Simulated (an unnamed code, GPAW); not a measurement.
# Screening of a field by OH/Ti(0001), part 2 of 3

Aim: the dipole that a field along the normal induces in OH/Ti(0001).

GPAW 26.7.0 and the unnamed code; unnamed-code plane waves; slab in vacuum with a dipole correction, relaxation; PAW set soft_1 (the session's first sound run).

So far: The structure; Relaxation.

## (2) Relaxation (continued)

Electrostatic potential energy of an electron (with the applied field's), less the Fermi level, planar mean against z:

z (Å), electrostatic potential energy of an electron (with the applied field's), less the Fermi level, planar mean (eV) and a bar from the least value:
```
      0.0        3.3 ############################
      0.5        4.2 ##############################
      1.0        4.4 ##############################
      1.5        4.4 ##############################
      2.0        4.4 ##############################
      2.5        4.4 ##############################
      3.0        4.4 ##############################
      3.5        4.4 ##############################
      4.0        4.4 ##############################
      4.5        4.4 ##############################
      5.0        4.3 ##############################
      5.5        4.2 ##############################
      6.0        3.8 #############################
      6.5        2.5 ###########################
      7.0       -0.9 #####################
      7.5       -9.8 #######
      8.0      -14.0 
      8.5       -9.2 ########
      9.0       -0.9 #####################
      9.5       -2.7 ###################
     10.0      -11.6 ####
     10.5      -13.4 #
     11.0       -6.2 #############
     11.5       -0.2 #######################
     12.0       -4.7 ###############
     12.5      -12.8 ##
     13.0      -12.4 ###
     13.5       -4.3 ################
     14.0       -1.6 ####################
     14.5       -9.5 #######
     15.0      -14.1 
     15.5       -9.8 #######
     16.0       -4.2 ################
     16.5       -1.5 ####################
     17.0        1.0 ########################
     17.5        1.2 #########################
     18.0        2.0 ##########################
     18.5        2.1 ##########################
     19.0        2.2 ##########################
     19.5        2.2 ##########################
     20.0        2.2 ##########################
     20.5        2.2 ##########################
     21.0        2.2 ##########################
     21.5        2.2 ##########################
     22.0        2.2 ##########################
     22.5        2.2 ##########################
     23.0        2.2 ##########################
     23.5        2.2 ##########################
     24.0        2.2 ##########################
     24.5        2.2 ##########################
     25.0        2.5 ###########################
```

The valence density, planar mean oscillates, so the rows of the table below give means over windows of 2.34 Å about each position, cut where the curve ends. Its maxima inside the range that stand out by 2 % of the span (Å: e/Å³): 7.9: 1.51, 10.3: 1.53, 12.7: 1.52, 15.0: 1.48, 16.1: 0.532. Its minima: 9.2: 0.191, 11.5: 0.181, 13.9: 0.215, 15.9: 0.425.

Table of valence density, planar mean by z; means over each step:

z (Å), valence density, planar mean (e/Å³) and a bar:
```
     1.17       0.00 
     3.51       0.00 
     5.85       0.03 #
     8.19       0.67 ##########################
    10.53       0.68 ###########################
    12.87       0.69 ###########################
    15.21       0.77 ##############################
    17.55       0.09 ####
    19.89       0.00 
    22.23       0.00
```

The relaxation lowered the energy of the cell by 0.709 eV.

## (3) Plane waves, PBE

With the geometry fixed, the planar mean of the potential gives the vacuum level on each side.

This step: GPAW, PAW setups; slab in vacuum (GPAW 26.7.0).

run.py reads:

```python
import json
import numpy as np
from ase import Atoms
from gpaw import GPAW, PW

slab = Atoms(
    ['Ti', 'Ti', 'Ti', 'Ti', 'Ti', 'Ti', 'Ti', 'Ti', 'Ti', 'Ti', 'Ti', 'Ti', 'Ti', 'Ti', 'Ti', 'Ti', 'O', 'O', 'H', 'H'],
    positions=[
        [2.95000, 1.70318, 8.00000],
        [0.00000, 0.00000, 10.34230],
        [2.95000, 1.74863, 12.77610],
        [0.00000, -0.01807, 14.88251],
        [4.42500, 4.25796, 8.00000],
        [1.47500, 2.55477, 10.34230],
        [4.42500, 4.23575, 12.69522],
        [1.47500, 2.62854, 15.07140],
        [5.90000, 1.70318, 8.00000],
        [2.95000, 0.00000, 10.34230],
        [5.90000, 1.74863, 12.77610],
        [2.95000, -0.01807, 14.88251],
        [7.37500, 4.25796, 8.00000],
        [4.42500, 2.55477, 10.34230],
        [7.37500, 4.23575, 12.69522],
        [4.42500, 2.62854, 15.07140],
        [2.95000, 1.55481, 16.23589],
        [5.90000, 1.55481, 16.23589],
        [2.95000, 1.41439, 17.19918],
        [5.90000, 1.41439, 17.19918]],
    cell=[[5.9, 0.0, 0.0], [2.95, 5.10955, 0.0], [0.0, 0.0, 25.49242]],
    pbc=[True, True, False])

slab.calc = GPAW(mode=PW(500), xc='PBE', kpts={'size': (6, 6, 1), 'gamma': True},
                 occupations={'name': 'fermi-dirac', 'width': 0.1}, nbands='160%',
                 convergence={'density': 1e-05}, maxiter=200,
                 poissonsolver={'dipolelayer': 'xy'},
                 symmetry={'tolerance': 1e-3}, txt='slab.txt')
result = {}
energy = slab.get_potential_energy()
fermi = slab.calc.get_fermi_level()
v = slab.calc.get_electrostatic_potential().mean((0, 1)) - fermi
n = slab.calc.get_pseudo_density().mean((0, 1))
L = slab.cell[2, 2]
z = np.arange(len(v)) * L / len(v)
low, high = slab.positions[:, 2].min(), slab.positions[:, 2].max()
below, above = np.interp([low - 5.8, high + 5.8], z, v)
slopes = [np.interp(x, z, np.gradient(v, z)) for x in (low - 5.8, high + 5.8)]
eps = np.array([[slab.calc.get_eigenvalues(k, s) for k in range(len(slab.calc.get_ibz_k_points()))]
                for s in range(slab.calc.get_number_of_spins())]) - fermi
top, bottom = eps[eps < 0].max(), eps[eps > 0].min()
dipole = slab.get_dipole_moment()[2]
print(f'energy {energy:.4f} eV, Fermi level {fermi:.4f} eV, dipole {dipole:.5f} e A')
print(f'potential 5.8 A off the faces, from the Fermi level: lower {below:.4f} eV, upper {above:.4f} eV')
print(f'slope of the potential there: lower {slopes[0]:.5f}, upper {slopes[1]:.5f} eV/A')
print(f'nearest levels on the mesh: {top:.4f} and {bottom:.4f} eV')
print('magnetic moment', round(slab.get_magnetic_moment(), 3))
result.update(energy=energy, fermi=fermi, dipole=dipole, below=below, above=above, slopes=slopes, edges=[top, bottom],
              z=z.tolist(), v=v.tolist(), n=n.tolist(), positions=slab.positions.tolist(),
              forces=slab.get_forces(apply_constraint=False).tolist(), moments=slab.get_magnetic_moments().tolist())
json.dump(result, open('result.json', 'w'))
```

Started as:

```bash
$ OMP_NUM_THREADS=1 OPENBLAS_NUM_THREADS=1 python run.py
```

Numbers of over 12 decimals in the logs are rounded to 6 here.

Output:

```text
energy -124.5902 eV, Fermi level 1.3783 eV, dipole 0.36217 e A
potential 5.8 A off the faces, from the Fermi level: lower 4.4218 eV, upper 2.2459 eV
slope of the potential there: lower -0.00016, upper 0.00044 eV/A
nearest levels on the mesh: -0.0008 and 0.0088 eV
magnetic moment 0.0
```

Numbers from this step:

| Item | Value |
| --- | --- |
| dipole along the normal | 0.3622 e·Å |
| levels nearest the Fermi level on the mesh | -7.63e-4, 0.008806 eV from the Fermi level |
| upper work function | 2.246 eV |
| lower work function | 4.422 eV |

Table of electrostatic potential energy of an electron (without an applied field's), less the Fermi level, planar mean by z:

z (Å), electrostatic potential energy of an electron (without an applied field's), less the Fermi level, planar mean (eV) and a bar from the least value:
```
      0.0        3.3 #############################
      0.5        4.4 ##############################
      1.0        4.4 ##############################
      1.5        4.4 ##############################
      2.0        4.4 ##############################
      2.5        4.4 ##############################
      3.0        4.4 ##############################
      3.5        4.4 ##############################
      4.0        4.4 ##############################
      4.5        4.4 ##############################
      5.0        4.4 ##############################
      5.5        4.2 ##############################
      6.0        3.8 #############################
      6.5        2.5 ############################
      7.0       -0.7 ########################
      7.5       -9.4 #############
      8.0      -19.6 
      8.5       -8.9 #############
      9.0       -0.7 ########################
      9.5       -2.1 ######################
     10.0      -13.3 ########
     10.5      -17.9 ##
     11.0       -5.3 ##################
     11.5       -0.2 ########################
     12.0       -3.8 ####################
     12.5      -16.2 ####
     13.0      -15.4 #####
     13.5       -3.4 ####################
     14.0       -1.4 #######################
     14.5       -9.7 ############
     15.0      -19.3 
     15.5       -9.5 #############
     16.0       -4.8 ##################
     16.5       -1.9 ######################
     17.0        1.1 ##########################
     17.5        1.3 ##########################
     18.0        2.0 ###########################
     18.5        2.1 ###########################
     19.0        2.2 ###########################
     19.5        2.2 ###########################
     20.0        2.2 ###########################
     20.5        2.2 ###########################
     21.0        2.2 ###########################
     21.5        2.2 ###########################
     22.0        2.2 ###########################
     22.5        2.2 ###########################
     23.0        2.2 ###########################
     23.5        2.2 ###########################
     24.0        2.2 ###########################
     24.5        2.2 ###########################
     25.0        2.2 ###########################
```

Table of pseudo valence density, planar mean by z:

```csv
z (Å),"pseudo valence density, planar mean (e/Å³)"
3.5,6.9e-5
4.0,2.1e-4
4.5,6.5e-4
5.0,0.00200
5.5,0.00588
6.0,0.0166
6.5,0.0424
7.0,0.114
7.5,0.618
8.0,1.56
8.5,0.619
9.0,0.209
9.5,0.258
10.0,0.982
10.5,1.40
11.0,0.390
11.5,0.181
12.0,0.322
12.5,1.24
13.0,1.18
13.5,0.321
14.0,0.234
14.5,0.710
15.0,1.50
15.5,0.640
16.0,0.483
16.5,0.377
17.0,0.131
17.5,0.0402
18.0,0.00821
18.5,0.00212
19.0,7.5e-4
19.5,3.1e-4
20.0,1.3e-4
```

Force by atom:

```csv
atom,x (eV/Å),y (eV/Å),z (eV/Å),size
Ti1,0.000,-0.023,0.583,0.584
Ti2,0.000,0.063,-0.682,0.685
Ti3,0.000,-0.006,-0.005,0.008
Ti4,0.000,-0.035,-0.012,0.037
Ti5,0.000,0.022,0.561,0.561
Ti6,0.000,-0.059,-0.494,0.497
Ti7,0.000,0.005,-0.008,0.009
Ti8,0.000,0.011,0.008,0.013
Ti9,0.000,-0.023,0.584,0.584
Ti10,0.000,0.063,-0.682,0.685
Ti11,0.000,-0.006,-0.005,0.008
Ti12,0.000,-0.035,-0.012,0.037
Ti13,0.000,0.022,0.561,0.561
Ti14,0.000,-0.059,-0.494,0.497
Ti15,0.000,0.005,-0.008,0.009
Ti16,0.000,0.011,0.008,0.013
O17,0.000,0.052,-0.140,0.149
O18,0.000,0.052,-0.140,0.149
H19,0.000,-0.029,0.180,0.182
H20,0.000,-0.029,0.180,0.182
```

The potential is flat to 4.4e-4 eV/Å where it is read, so the vacuum is wide enough. The geometry is the other program's minimum; here the largest force on a free atom is 0.18 eV/Å.

## (4) Field on

A uniform field along the normal polarises the slab; the atoms stay fixed, so this is the electronic response alone.

Changes to run.py since step 3:

```diff
@@ -4,2 +4,3 @@
 from gpaw import GPAW, PW
+from gpaw.external import ConstantElectricField
 
@@ -35,2 +36,3 @@
                  poissonsolver={'dipolelayer': 'xy'},
+                 external=ConstantElectricField(-0.2, [0, 0, 1]),
                  symmetry={'tolerance': 1e-3}, txt='slab.txt')
```

Output:

```text
energy -124.5583 eV, Fermi level 1.4553 eV, dipole -0.05686 e A
potential 5.8 A off the faces, from the Fermi level: lower 3.0186 eV, upper 3.3591 eV
slope of the potential there: lower -0.00005, upper 0.00112 eV/A
nearest levels on the mesh: -0.0009 and 0.0059 eV
magnetic moment 0.0
```

This step gave:

- dipole along the normal: -0.05686 e·Å
- levels nearest the Fermi level on the mesh: -8.85e-4, 0.005949 eV from the Fermi level
- potential below the slab, the applied field's own ramp left out: 3.019 eV from the Fermi level
- potential above the slab, the applied field's own ramp left out: 3.359 eV from the Fermi level

The electrostatic potential energy of an electron (without an applied field's), less the Fermi level, planar mean oscillates, so the rows of the table below give means over windows of 1 Å about each position, cut where the curve ends. Its maxima inside the range that stand out by 2 % of the span (Å: eV): 9.2: -0.906, 11.5: -0.379, 13.9: -0.686, 15.9: -3.92. Its minima: 8.0: -20.6, 10.4: -19.8, 12.7: -19.3, 15.0: -18.8, 16.1: -4.83.

Table of electrostatic potential energy of an electron (without an applied field's), less the Fermi level, planar mean by z; means over each step:

```csv
z (Å),"electrostatic potential energy of an electron (without an applied field's), less the Fermi level, planar mean (eV)"
0,3.08
1,3.02
2,3.02
3,3.02
4,3.01
5,2.95
6,2.31
7,-2.81
8,-16.4
9,-3.06
10,-12.8
11,-7.11
12,-5.61
13,-13.4
14,-2.86
15,-15.0
16,-4.58
17,1.48
18,2.89
19,3.26
20,3.33
21,3.35
22,3.36
23,3.36
24,3.36
25,3.34
```

Force by atom:

```csv
atom,x (eV/Å),y (eV/Å),z (eV/Å),size
Ti1,0.000,-0.023,0.581,0.582
Ti2,0.000,0.063,-0.683,0.686
Ti3,0.000,-0.005,-0.007,0.009
Ti4,0.000,-0.039,0.000,0.039
Ti5,0.000,0.022,0.558,0.558
Ti6,0.000,-0.059,-0.494,0.497
Ti7,0.000,0.005,-0.008,0.009
Ti8,0.000,0.012,0.010,0.016
Ti9,0.000,-0.023,0.581,0.582
Ti10,0.000,0.063,-0.683,0.686
Ti11,0.000,-0.005,-0.007,0.009
Ti12,0.000,-0.039,0.000,0.039
Ti13,0.000,0.022,0.558,0.558
Ti14,0.000,-0.059,-0.494,0.498
Ti15,0.000,0.005,-0.008,0.009
Ti16,0.000,0.012,0.010,0.016
O17,-0.001,0.058,-0.144,0.155
O18,-0.001,0.058,-0.144,0.155
H19,0.000,-0.034,0.173,0.177
H20,0.000,-0.034,0.173,0.177
```

The dipole is now -0.0569 e Å, against 0.36 in the run without a field.

## (5) In a field

Changes to run.py since step 4:

```diff
@@ -36,3 +36,3 @@
                  poissonsolver={'dipolelayer': 'xy'},
-                 external=ConstantElectricField(-0.2, [0, 0, 1]),
+                 external=ConstantElectricField(-0.1, [0, 0, 1]),
                  symmetry={'tolerance': 1e-3}, txt='slab.txt')
```

Output:

```text
energy -124.5638 eV, Fermi level 1.4213 eV, dipole 0.15516 e A
potential 5.8 A off the faces, from the Fermi level: lower 3.7189 eV, upper 2.7871 eV
slope of the potential there: lower -0.00009, upper 0.00060 eV/A
nearest levels on the mesh: -0.0010 and 0.0075 eV
magnetic moment 0.0
```

Numbers from this step:

```yaml
dipole_along_the_normal: 0.1552 e·Å
levels_nearest_the_fermi_level_on_the_mesh: -9.61e-4, 0.007516 eV from the Fermi level
potential_below_the_slab_the_applied_field_s_own_ramp_left_out: 3.719 eV from the Fermi level
potential_above_the_slab_the_applied_field_s_own_ramp_left_out: 2.787 eV from the Fermi level
```

The electrostatic potential energy of an electron (without an applied field's), less the Fermi level, planar mean oscillates, so the rows of the table below give means over windows of 1 Å about each position, cut where the curve ends. Its maxima inside the range that stand out by 2 % of the span (Å: eV): 9.2: -0.546, 11.5: -0.256, 13.9: -0.800, 15.9: -4.23. Its minima: 8.0: -20.1, 10.4: -19.6, 12.7: -19.3, 15.0: -19.1, 16.1: -5.18.

Electrostatic potential energy of an electron (without an applied field's), less the Fermi level, planar mean against z; means over each step:

z (Å), electrostatic potential energy of an electron (without an applied field's), less the Fermi level, planar mean (eV) and a bar from the least value:
```
        0        3.5 ##############################
        1        3.7 ##############################
        2        3.7 ##############################
        3        3.7 ##############################
        4        3.7 ##############################
        5        3.6 ##############################
        6        3.0 #############################
        7       -2.2 #####################
        8      -15.9 
        9       -2.7 ####################
       10      -12.6 #####
       11       -6.9 ##############
       12       -5.5 ################
       13      -13.4 ####
       14       -3.0 ####################
       15      -15.2 #
       16       -4.9 #################
       17        1.0 ##########################
       18        2.4 ############################
       19        2.7 ############################
       20        2.8 #############################
       21        2.8 #############################
       22        2.8 #############################
       23        2.8 #############################
       24        2.8 #############################
       25        2.8 #############################
```

Force by atom:

```csv
atom,x (eV/Å),y (eV/Å),z (eV/Å),size
Ti1,0.000,-0.023,0.581,0.581
Ti2,0.000,0.063,-0.683,0.686
Ti3,0.000,-0.005,-0.007,0.008
Ti4,0.000,-0.037,-0.007,0.038
Ti5,0.000,0.022,0.558,0.558
Ti6,0.000,-0.059,-0.495,0.498
Ti7,0.000,0.005,-0.008,0.010
Ti8,0.000,0.012,0.008,0.014
Ti9,0.000,-0.023,0.581,0.581
Ti10,0.000,0.063,-0.683,0.686
Ti11,0.000,-0.005,-0.007,0.008
Ti12,0.000,-0.037,-0.007,0.038
Ti13,0.000,0.022,0.558,0.558
Ti14,0.000,-0.059,-0.495,0.498
Ti15,0.000,0.005,-0.008,0.010
Ti16,0.000,0.012,0.008,0.014
O17,-0.001,0.055,-0.140,0.151
O18,-0.001,0.055,-0.140,0.151
H19,0.000,-0.032,0.176,0.179
H20,0.000,-0.032,0.176,0.179
```

The dipole is now 0.155 e Å, against 0.36 in the run without a field.

## (6) In a field

Changes to run.py since step 5:

```diff
@@ -36,3 +36,3 @@
                  poissonsolver={'dipolelayer': 'xy'},
-                 external=ConstantElectricField(-0.1, [0, 0, 1]),
+                 external=ConstantElectricField(-0.05, [0, 0, 1]),
                  symmetry={'tolerance': 1e-3}, txt='slab.txt')
```

Output:

```text
energy -124.5744 eV, Fermi level 1.4008 eV, dipole 0.25924 e A
potential 5.8 A off the faces, from the Fermi level: lower 4.0698 eV, upper 2.5134 eV
slope of the potential there: lower -0.00012, upper 0.00050 eV/A
nearest levels on the mesh: -0.0008 and 0.0081 eV
magnetic moment 0.0
```

The electrostatic potential energy of an electron (without an applied field's), less the Fermi level, planar mean oscillates, so the rows of the table below give means over windows of 2.36 Å about each position, cut where the curve ends. Its maxima inside the range that stand out by 2 % of the span (Å: eV): 1.5: 4.07, 9.2: -0.366, 11.5: -0.195, 13.9: -0.857, 15.9: -4.39. Its minima: 8.0: -19.9, 10.4: -19.5, 12.7: -19.3, 15.0: -19.2, 16.1: -5.35.

Electrostatic potential energy of an electron (without an applied field's), less the Fermi level, planar mean against z; means over each step:

```csv
z (Å),"electrostatic potential energy of an electron (without an applied field's), less the Fermi level, planar mean (eV)"
1.18,4.01
3.54,4.06
5.90,2.84
8.26,-8.61
10.62,-8.30
12.98,-8.38
15.34,-9.51
17.70,1.67
20.06,2.50
22.42,2.51
24.78,2.56
```

(Continued in part 3 of 3.)

[Logs are printed without paths, hosts, clocks, repeated set-up lines and the standing remarks that a program may print on its own settings, such as how far it seeks lower states.]

[Hosts, paths, dates, database ids (printed as entryN), source tags and the programs' standing remarks are cut or masked in the printed files.]
